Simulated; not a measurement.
# Structural relaxation of a frame of liquid ZrO2 from 3073 K (114 atoms), part 2 of 3

How does a frame of liquid ZrO2 from 3073 K (114 atoms) relax, and what do bonds, charges and levels look like afterwards?

Kohn-Sham DFT, RPBE, PAW (set soft_2), plane waves.

The cell: 76 O and 38 Zr. The network of bonds at the start is that of the classical potential that made the cell. Only the Γ point is sampled, in a cell whose shortest periodic width is 12 Å.

So far. Step 2 (Single point at the start): Neighbours are counted within 3.02 Å (O-Zr).

## Step 3: Relaxation

With the cell held, the atoms are moved downhill towards a nearby minimum.

Input file input.yaml:

```yaml
crystal:
  lattice:
    - [11.82667, 0.0, 0.0]
    - [0.0, 11.82667, 0.0]
    - [0.0, 0.0, 11.82667]
  atoms:
    [... the 114 atom lines of step 2 ...]
kpoints:
  mp_grid: { grid: [1, 1, 1] }
hamiltonian:
  xc: rpbe
scf:
  occupations: { method: fermi_dirac, width: 0.265 }
output:
  forces: true
relax:
  f_tol: 0.03
  max_steps: 200
```

On the command line:

```
dft run input.yaml --threads 4 --pin off --max-ram 8192MiB --backend cpu --events-out ev --progress --plain --runs-dir out
```

Numbers of over 12 decimals in the logs are rounded to 6 here.

Log:

```text
[...]
Crystal: 114 atoms, lattice volume = 1654.198 Å³
Basis set: ecut = 420 eV, 32423 PW (Γ), exchange–correlation on 160×160×160 points (8 copies of the dense FFT grid, shifted against one another)
Bands: 609, of which v1, the nominal top of the filled ones, is band 456 counted from 1 (455 counted from 0)
Symmetry: 1 space group operations
[...]
k-points: 1
[...]
SCF iter   1: F=—  HF=-202645.331360 eV  |F-HF|=—  |Δ(HF+E_count)|=         —  Δρ=6.43e-3  dr2=7.25e-1  ethr=1.77e-3  ⟨swp⟩=5.0  Hψ=2171  notcnv=0
[...]
SCF iter   8: F=-202645.264651 eV  HF=-202645.264642 eV  |F-HF|=9.03e-6  |Δ(HF+E_count)|=   3.66e-5  Δρ=2.71e-5  dr2=9.30e-6  ethr=2.47e-9  ⟨swp⟩=4.0  Hψ=1622  notcnv=0
SCF 1 converged in 8 iterations: F = -202645.264651 eV  dr2 = 9.30e-6
[...]
relax step   1: F+E_penalty+E_count = -202645.26465137 eV  Δ(F+E_penalty+E_count) = +0.000e0 eV  max|allowed force component| = 6.065e0 eV/Å  Δτ_max = 0.0000 Å  (8 SCF iters, dr2 threshold 2.25e-5 eV, accepted)
[...]
relax step   2: F+E_penalty+E_count = -202661.89531983 eV  Δ(F+E_penalty+E_count) = -1.663e1 eV  max|allowed force component| = 2.435e0 eV/Å  Δτ_max = 0.1947 Å  (8 SCF iters, dr2 threshold 1.00e-4 eV, accepted)
[...]
relax step   3: F+E_penalty+E_count = -202668.50249418 eV  Δ(F+E_penalty+E_count) = -6.607e0 eV  max|allowed force component| = 1.302e0 eV/Å  Δτ_max = 0.1949 Å  (8 SCF iters, dr2 threshold 1.00e-4 eV, accepted)
relax step   4: F+E_penalty+E_count = -202672.31366687 eV  Δ(F+E_penalty+E_count) = -3.811e0 eV  max|allowed force component| = 9.607e-1 eV/Å  Δτ_max = 0.2000 Å  (8 SCF iters, dr2 threshold 1.00e-4 eV, accepted)
relax step   5: F+E_penalty+E_count = -202675.11094200 eV  Δ(F+E_penalty+E_count) = -2.797e0 eV  max|allowed force component| = 9.001e-1 eV/Å  Δτ_max = 0.1906 Å  (8 SCF iters, dr2 threshold 1.00e-4 eV, accepted)
relax step   6: F+E_penalty+E_count = -202676.52064225 eV  Δ(F+E_penalty+E_count) = -1.410e0 eV  max|allowed force component| = 6.867e-1 eV/Å  Δτ_max = 0.1930 Å  (8 SCF iters, dr2 threshold 1.00e-4 eV, accepted)
relax step   7: F+E_penalty+E_count = -202677.47836293 eV  Δ(F+E_penalty+E_count) = -9.577e-1 eV  max|allowed force component| = 4.657e-1 eV/Å  Δτ_max = 0.1936 Å  (8 SCF iters, dr2 threshold 1.00e-4 eV, accepted)
relax step   8: F+E_penalty+E_count = -202678.14187881 eV  Δ(F+E_penalty+E_count) = -6.635e-1 eV  max|allowed force component| = 7.053e-1 eV/Å  Δτ_max = 0.1926 Å  (8 SCF iters, dr2 threshold 9.98e-5 eV, accepted)
relax step   9: F+E_penalty+E_count = -202678.55423174 eV  Δ(F+E_penalty+E_count) = -4.124e-1 eV  max|allowed force component| = 5.006e-1 eV/Å  Δτ_max = 0.2000 Å  (6 SCF iters, dr2 threshold 1.00e-4 eV, accepted)
relax step  10: F+E_penalty+E_count = -202678.94225561 eV  Δ(F+E_penalty+E_count) = -3.880e-1 eV  max|allowed force component| = 3.856e-1 eV/Å  Δτ_max = 0.1961 Å  (6 SCF iters, dr2 threshold 1.00e-4 eV, accepted)
relax step  11: F+E_penalty+E_count = -202679.31237460 eV  Δ(F+E_penalty+E_count) = -3.701e-1 eV  max|allowed force component| = 2.560e-1 eV/Å  Δτ_max = 0.2000 Å  (7 SCF iters, dr2 threshold 7.49e-5 eV, accepted)
relax step  12: F+E_penalty+E_count = -202679.40857529 eV  Δ(F+E_penalty+E_count) = -9.620e-2 eV  max|allowed force component| = 1.611e0 eV/Å  Δτ_max = 0.1966 Å  (7 SCF iters, dr2 threshold 2.89e-5 eV, accepted)
relax step  13: F+E_penalty+E_count = -202679.84890629 eV  Δ(F+E_penalty+E_count) = -4.403e-1 eV  max|allowed force component| = 4.883e-1 eV/Å  Δτ_max = 0.2000 Å  (7 SCF iters, dr2 threshold 1.00e-4 eV, accepted)
relax step  14: F+E_penalty+E_count = -202680.00750845 eV  Δ(F+E_penalty+E_count) = -1.586e-1 eV  max|allowed force component| = 7.541e-1 eV/Å  Δτ_max = 0.1934 Å  (7 SCF iters, dr2 threshold 2.19e-5 eV, accepted)
relax step  15: F+E_penalty+E_count = -202680.23657548 eV  Δ(F+E_penalty+E_count) = -2.291e-1 eV  max|allowed force component| = 2.328e-1 eV/Å  Δτ_max = 0.2000 Å  (7 SCF iters, dr2 threshold 5.23e-5 eV, accepted)
relax step  16: F+E_penalty+E_count = -202680.39863175 eV  Δ(F+E_penalty+E_count) = -1.621e-1 eV  max|allowed force component| = 1.579e-1 eV/Å  Δτ_max = 0.2000 Å  (8 SCF iters, dr2 threshold 5.16e-6 eV, accepted)
relax step  17: F+E_penalty+E_count = -202680.55272325 eV  Δ(F+E_penalty+E_count) = -1.541e-1 eV  max|allowed force component| = 2.716e-1 eV/Å  Δτ_max = 0.1917 Å  (9 SCF iters, dr2 threshold 2.38e-6 eV, accepted)
relax step  18: F+E_penalty+E_count = -202680.59488141 eV  Δ(F+E_penalty+E_count) = -4.216e-2 eV  max|allowed force component| = 7.847e-1 eV/Å  Δτ_max = 0.1941 Å  (7 SCF iters, dr2 threshold 3.40e-5 eV, accepted)
relax step  19: F+E_penalty+E_count = -202680.85399059 eV  Δ(F+E_penalty+E_count) = -2.591e-1 eV  max|allowed force component| = 2.849e-1 eV/Å  Δτ_max = 0.2000 Å  (6 SCF iters, dr2 threshold 1.00e-4 eV, accepted)
relax step  20: F+E_penalty+E_count = -202681.04336642 eV  Δ(F+E_penalty+E_count) = -1.894e-1 eV  max|allowed force component| = 2.943e-1 eV/Å  Δτ_max = 0.2000 Å  (7 SCF iters, dr2 threshold 1.07e-5 eV, accepted)
relax step  21: F+E_penalty+E_count = -202681.20738357 eV  Δ(F+E_penalty+E_count) = -1.640e-1 eV  max|allowed force component| = 1.678e-1 eV/Å  Δτ_max = 0.1985 Å  (7 SCF iters, dr2 threshold 1.14e-5 eV, accepted)
relax step  22: F+E_penalty+E_count = -202681.34748455 eV  Δ(F+E_penalty+E_count) = -1.401e-1 eV  max|allowed force component| = 1.682e-1 eV/Å  Δτ_max = 0.2000 Å  (8 SCF iters, dr2 threshold 9.15e-6 eV, accepted)
relax step  23: F+E_penalty+E_count = -202681.42102192 eV  Δ(F+E_penalty+E_count) = -7.354e-2 eV  max|allowed force component| = 1.305e-1 eV/Å  Δτ_max = 0.2000 Å  (8 SCF iters, dr2 threshold 9.19e-6 eV, accepted)
relax step  24: F+E_penalty+E_count = -202681.40011331 eV  Δ(F+E_penalty+E_count) = +2.091e-2 eV  max|allowed force component| = 4.467e-1 eV/Å  Δτ_max = 0.1913 Å  (8 SCF iters, dr2 threshold 1.02e-5 eV, rejected (line search))
relax step  25: F+E_penalty+E_count = -202681.43172745 eV  Δ(F+E_penalty+E_count) = -1.071e-2 eV  max|allowed force component| = 1.866e-1 eV/Å  Δτ_max = 0.0957 Å  (10 SCF iters, accepted)
relax step  26: F+E_penalty+E_count = -202681.44955502 eV  Δ(F+E_penalty+E_count) = -1.783e-2 eV  max|allowed force component| = 1.177e-1 eV/Å  Δτ_max = 0.1000 Å  (7 SCF iters, dr2 threshold 2.09e-5 eV, accepted)
relax step  27: F+E_penalty+E_count = -202681.42337862 eV  Δ(F+E_penalty+E_count) = +2.618e-2 eV  max|allowed force component| = 4.925e-1 eV/Å  Δτ_max = 0.1500 Å  (8 SCF iters, dr2 threshold 5.51e-6 eV, rejected (line search))
relax step  28: F+E_penalty+E_count = -202681.46881309 eV  Δ(F+E_penalty+E_count) = -1.926e-2 eV  max|allowed force component| = 6.385e-2 eV/Å  Δτ_max = 0.0678 Å  (9 SCF iters, accepted)
relax step  29: F+E_penalty+E_count = -202681.47100298 eV  Δ(F+E_penalty+E_count) = -2.190e-3 eV  max|allowed force component| = 5.771e-2 eV/Å  Δτ_max = 0.0109 Å  (6 SCF iters, dr2 threshold 1.20e-6 eV, accepted)
relax step  30: F+E_penalty+E_count = -202681.48306052 eV  Δ(F+E_penalty+E_count) = -1.206e-2 eV  max|allowed force component| = 8.143e-2 eV/Å  Δτ_max = 0.1125 Å  (9 SCF iters, dr2 threshold 9.80e-7 eV, accepted)
relax step  31: F+E_penalty+E_count = -202681.53205570 eV  Δ(F+E_penalty+E_count) = -4.900e-2 eV  max|allowed force component| = 1.815e-1 eV/Å  Δτ_max = 0.1652 Å  (8 SCF iters, dr2 threshold 5.42e-6 eV, accepted)
relax step  32: F+E_penalty+E_count = -202681.55631019 eV  Δ(F+E_penalty+E_count) = -2.425e-2 eV  max|allowed force component| = 4.601e-1 eV/Å  Δτ_max = 0.1949 Å  (7 SCF iters, dr2 threshold 3.29e-5 eV, accepted)
relax step  33: F+E_penalty+E_count = -202681.72757595 eV  Δ(F+E_penalty+E_count) = -1.713e-1 eV  max|allowed force component| = 2.499e-1 eV/Å  Δτ_max = 0.2000 Å  (7 SCF iters, dr2 threshold 1.00e-4 eV, accepted)
relax step  34: F+E_penalty+E_count = -202681.75158534 eV  Δ(F+E_penalty+E_count) = -2.401e-2 eV  max|allowed force component| = 1.646e-1 eV/Å  Δτ_max = 0.2000 Å  (8 SCF iters, dr2 threshold 1.84e-5 eV, accepted)
relax step  35: F+E_penalty+E_count = -202681.77394242 eV  Δ(F+E_penalty+E_count) = -2.236e-2 eV  max|allowed force component| = 1.798e-1 eV/Å  Δτ_max = 0.1057 Å  (7 SCF iters, dr2 threshold 8.00e-6 eV, accepted)
relax step  36: F+E_penalty+E_count = -202681.78445376 eV  Δ(F+E_penalty+E_count) = -1.051e-2 eV  max|allowed force component| = 6.697e-2 eV/Å  Δτ_max = 0.1000 Å  (7 SCF iters, dr2 threshold 1.40e-5 eV, accepted)
relax step  37: F+E_penalty+E_count = -202681.77980102 eV  Δ(F+E_penalty+E_count) = +4.653e-3 eV  max|allowed force component| = 1.064e-1 eV/Å  Δτ_max = 0.1287 Å  (10 SCF iters, rejected (line search))
[...]
relax step  38: F+E_penalty+E_count = -202681.78979445 eV  Δ(F+E_penalty+E_count) = -5.341e-3 eV  max|allowed force component| = 1.712e-2 eV/Å  Δτ_max = 0.0644 Å  (9 SCF iters, accepted)
SCF converged after 9 iterations
Free energy (F): -202681.789794 eV
[...]
Internal energy: -202681.692418 eV  (E = F + TS)
E sigma→0 (E₀):  -202681.741106 eV
Entropy (-TS):   -0.097377 eV (-0.854 meV/atom)
Fermi energy:    9.325238 eV
[...]
--- Forces (eV/Å), atoms counted from 1 ---
  atom   1  O      0.00135455     0.00265261    -0.00455350
  atom   2  O      0.00246106     0.00468740     0.00106858
  atom   3  O      0.00067991    -0.00899795    -0.00420341
  atom   4  O      0.00643245     0.00492784    -0.00814680
  atom   5  O     -0.00059361    -0.00156520     0.00267375
  atom   6  O     -0.00440608    -0.00288092    -0.00494211
  atom   7  O     -0.00473231     0.00749945    -0.00538653
  atom   8  O      0.00224947    -0.00000440    -0.00082520
  atom   9  O     -0.00368695    -0.00725553     0.00091921
  atom  10  O     -0.00504020    -0.00385342    -0.00098331
  atom  11  O      0.00418705    -0.00086929     0.00628481
  atom  12  O     -0.00215403     0.00195601     0.00331249
  atom  13  O     -0.00266055    -0.00742193     0.00621391
  atom  14  O      0.00095789     0.00605299    -0.00038760
[...]
atom 113  Zr    -0.00074164    -0.00297653     0.00468941
  atom 114  Zr     0.00282515     0.00218636    -0.00355439
  max |Σ_I F_I| component: 1.07e-4 eV/Å
--- Relaxed structure (38 steps of the walk, 35 accepted, 0 SCFs on fresh bases) ---
  F+E_penalty+E_count = -202681.78979445 eV   max|allowed force component| = 1.712e-2 eV/Å
  atoms:
    - { symbol: O, position: [0.660812, 0.681452, 0.389426] }
    - { symbol: O, position: [0.595057, 0.914585, 0.897251] }
    - { symbol: O, position: [0.155877, 0.301079, 0.050137] }
    - { symbol: O, position: [0.388481, 0.569617, 0.070254] }
[...]
- { symbol: Zr, position: [0.183671, 0.410945, 0.401945] }
```

Elapsed: 11 min, on 4 threads of Intel Xeon Platinum 8375C at 2.90GHz (Ice Lake), shared host; peak memory 2.7 GiB; 43 min of CPU time.

Step by step (22 of 38):

| step | energy less that of the first step (eV) | largest force component (eV/Å) |
| --- | --- | --- |
| 1 | 0.0000 | 6.0652 |
| 3 | -23.2378 | 1.3021 |
| 5 | -29.8463 | 0.9001 |
| 6 | -31.2560 | 0.6867 |
| 8 | -32.8772 | 0.7053 |
| 10 | -33.6776 | 0.3856 |
| 12 | -34.1439 | 1.6105 |
| 13 | -34.5843 | 0.4883 |
| 15 | -34.9719 | 0.2328 |
| 17 | -35.2881 | 0.2716 |
| 19 | -35.5893 | 0.2849 |
| 20 | -35.7787 | 0.2943 |
| 22 | -36.0828 | 0.1682 |
| 24 | -36.1355 | 0.4467 |
| 26 | -36.1849 | 0.1177 |
| 27 | -36.1587 | 0.4925 |
| 29 | -36.2064 | 0.0577 |
| 31 | -36.2674 | 0.1815 |
| 33 | -36.4629 | 0.2499 |
| 34 | -36.4869 | 0.1646 |
| 36 | -36.5198 | 0.0670 |
| 38 | -36.5251 | 0.0171 |

Relaxation steps 24, 27, 37 were tried and not accepted.

The atoms that moved most (Å):

| atom | dx | dy | dz | length |
| --- | --- | --- | --- | --- |
| Zr107 | -1.761 | 0.161 | 0.265 | 1.788 |
| O33 | -1.432 | 0.779 | 0.409 | 1.681 |
| O14 | -0.472 | -1.076 | 0.877 | 1.466 |
| Zr98 | -1.342 | -0.043 | 0.415 | 1.405 |
| O17 | 0.940 | 0.962 | -0.302 | 1.379 |
| Zr100 | -1.263 | 0.223 | -0.019 | 1.282 |
| O45 | -1.234 | 0.041 | -0.211 | 1.253 |
| O21 | -0.759 | 0.959 | 0.183 | 1.237 |

The relaxation changed the energy by -320 meV/atom, and atoms moved by 0.72 Å r.m.s., 1.8 Å at most.

## Step 4: Structure statistics after relaxation

Bonds before and after, by the cutoffs listed below:

| pair | bonds before | bonds after | mean before (Å) | mean after (Å) | spread before (Å) | spread after (Å) |
| --- | --- | --- | --- | --- | --- | --- |
| O-Zr | 237 | 228 | 2.245 | 2.158 | 0.208 | 0.137 |

Density 4.70 g/cm³, 14.51 Å³ an atom.

g(r), total and by pair (bins of 0.1 Å):

| r (Å) | total | O-O | O-Zr | Zr-Zr |
| --- | --- | --- | --- | --- |
| 1.85 | 0.00 | 0.00 | 0.00 | 0.00 |
| 1.95 | 1.16 | 0.00 | 2.61 | 0.00 |
| 2.05 | 2.81 | 0.00 | 6.32 | 0.00 |
| 2.15 | 3.61 | 0.00 | 8.13 | 0.00 |
| 2.25 | 1.41 | 0.00 | 3.17 | 0.00 |
| 2.35 | 0.70 | 0.08 | 1.49 | 0.00 |
| 2.45 | 0.34 | 0.23 | 0.54 | 0.00 |
| 2.55 | 0.68 | 1.53 | 0.00 | 0.00 |
| 2.65 | 1.41 | 2.97 | 0.19 | 0.00 |
| 2.75 | 1.02 | 2.17 | 0.12 | 0.00 |
| 2.85 | 1.02 | 2.13 | 0.17 | 0.00 |
| 2.95 | 0.91 | 1.83 | 0.21 | 0.00 |
| 3.05 | 0.74 | 1.52 | 0.15 | 0.00 |
| 3.15 | 0.76 | 1.52 | 0.00 | 0.73 |
| 3.25 | 1.32 | 1.81 | 0.51 | 2.57 |
| 3.35 | 1.01 | 1.05 | 0.24 | 3.89 |
| 3.45 | 0.85 | 0.85 | 0.42 | 2.61 |
| 3.55 | 0.70 | 0.72 | 0.39 | 1.87 |
| 3.65 | 0.59 | 0.55 | 0.45 | 1.38 |
| 3.75 | 0.95 | 0.87 | 0.87 | 1.56 |
| 3.85 | 1.00 | 0.90 | 0.92 | 1.73 |
| 3.95 | 1.21 | 0.97 | 1.17 | 2.34 |
| 4.05 | 1.15 | 0.92 | 1.19 | 1.89 |
| 4.15 | 1.06 | 1.19 | 1.03 | 0.64 |
| 4.25 | 1.13 | 1.03 | 1.34 | 0.70 |
| 4.35 | 0.98 | 0.60 | 1.44 | 0.68 |
| 4.45 | 0.98 | 0.67 | 1.40 | 0.55 |
| 4.55 | 0.85 | 0.44 | 1.39 | 0.35 |
| 4.65 | 0.89 | 0.55 | 1.35 | 0.42 |
| 4.75 | 1.07 | 0.69 | 1.62 | 0.40 |
| 4.85 | 0.98 | 0.81 | 1.30 | 0.39 |
| 4.95 | 1.12 | 0.83 | 1.34 | 1.42 |
| 5.05 | 1.03 | 1.03 | 1.20 | 0.36 |
| 5.15 | 1.08 | 1.27 | 0.94 | 0.89 |
| 5.25 | 1.00 | 1.19 | 0.94 | 0.46 |
| 5.35 | 1.05 | 1.24 | 0.86 | 1.02 |
| 5.45 | 1.08 | 1.17 | 1.09 | 0.73 |
| 5.55 | 1.12 | 1.44 | 0.90 | 0.71 |
| 5.65 | 1.07 | 1.34 | 0.84 | 0.86 |
| 5.75 | 0.94 | 0.96 | 0.87 | 1.10 |
| 5.85 | 1.04 | 1.21 | 0.69 | 1.76 |

Bonds by pair of elements; cutoffs follow the first minimum of g(r), held within bounds set by covalent radii, and pairs that aren't listed don't count as bonded:

| pair A-B | cutoff (Å) | bonds | mean length (Å) | spread (Å) | shortest (Å) | B about A | A about B |
| --- | --- | --- | --- | --- | --- | --- | --- |
| O-Zr | 2.82 | 228 | 2.16 | 0.137 | 1.91 | 3 | 6 |

How many atoms have how many bonded neighbours:

| element | mean | 2 | 3 | 4 | 5 | 6 | 7 | 8 |
| --- | --- | --- | --- | --- | --- | --- | --- | --- |
| O | 3 | 11 | 54 | 11 | 0 | 0 | 0 | 0 |
| Zr | 6 | 0 | 0 | 0 | 8 | 23 | 6 | 1 |

Bond angles, per cent of each kind in bins of 5°:

| angle (°) | O-Zr-O | Zr-O-Zr |
| --- | --- | --- |
| 60–65 | 0.7 | 0.0 |
| 65–70 | 4.2 | 0.0 |
| 70–75 | 13.0 | 0.0 |
| 75–80 | 11.7 | 0.0 |
| 80–85 | 8.3 | 1.3 |
| 85–90 | 6.6 | 1.7 |
| 90–95 | 6.0 | 7.1 |
| 95–100 | 5.9 | 16.7 |
| 100–105 | 4.7 | 18.8 |
| 105–110 | 4.7 | 10.0 |
| 110–115 | 2.6 | 4.6 |
| 115–120 | 1.7 | 5.4 |
| 120–125 | 3.6 | 2.1 |
| 125–130 | 2.9 | 6.3 |
| 130–135 | 4.7 | 6.7 |
| 135–140 | 4.7 | 4.2 |
| 140–145 | 3.1 | 5.0 |
| 145–150 | 3.5 | 5.0 |
| 150–155 | 3.8 | 0.8 |
| 155–160 | 1.4 | 2.1 |
| 160–165 | 1.0 | 1.7 |
| 165–170 | 0.5 | 0.0 |
| 170–175 | 0.9 | 0.0 |
| 175–180 | 0.0 | 0.4 |

Bond angles (no mean is given where the spread exceeds 20°):

| angle | count | mean (°) | spread (°) |
| --- | --- | --- | --- |
| O-Zr-O | 579 | - | - |
| Zr-O-Zr | 239 | 115 | 20 |

Bond length by coordination (bonds to H left out):

| element | coordination | atoms | mean bond length (Å) |
| --- | --- | --- | --- |
| O | 2 | 11 | 1.99 |
| O | 3 | 54 | 2.14 |
| O | 4 | 11 | 2.29 |
| Zr | 5 | 8 | 2.08 |
| Zr | 6 | 23 | 2.16 |
| Zr | 7 | 6 | 2.21 |
| Zr | 8 | 1 | 2.27 |

For some of the pairs, g(r) has its first main peak near 2.7 Å (O-O), 2.1 Å (O-Zr) and 3.4 Å (Zr-Zr). Counting bonds as in the table, 71 % of O atoms have 3 and 61 % of Zr atoms have 6 bonded neighbours. Bonds at O atoms with 2 neighbours average 1.99 Å, against 2.29 Å at those with 4.

(Continued in part 3 of 3.)

[Logs are printed without paths, hosts, clocks, repeated set-up lines and the standing remarks that a program may print on its own settings, such as how far it seeks lower states.]

[Hosts, paths, dates, database ids (printed as entryN), source tags and the programs' standing remarks are cut or masked in the printed files.]
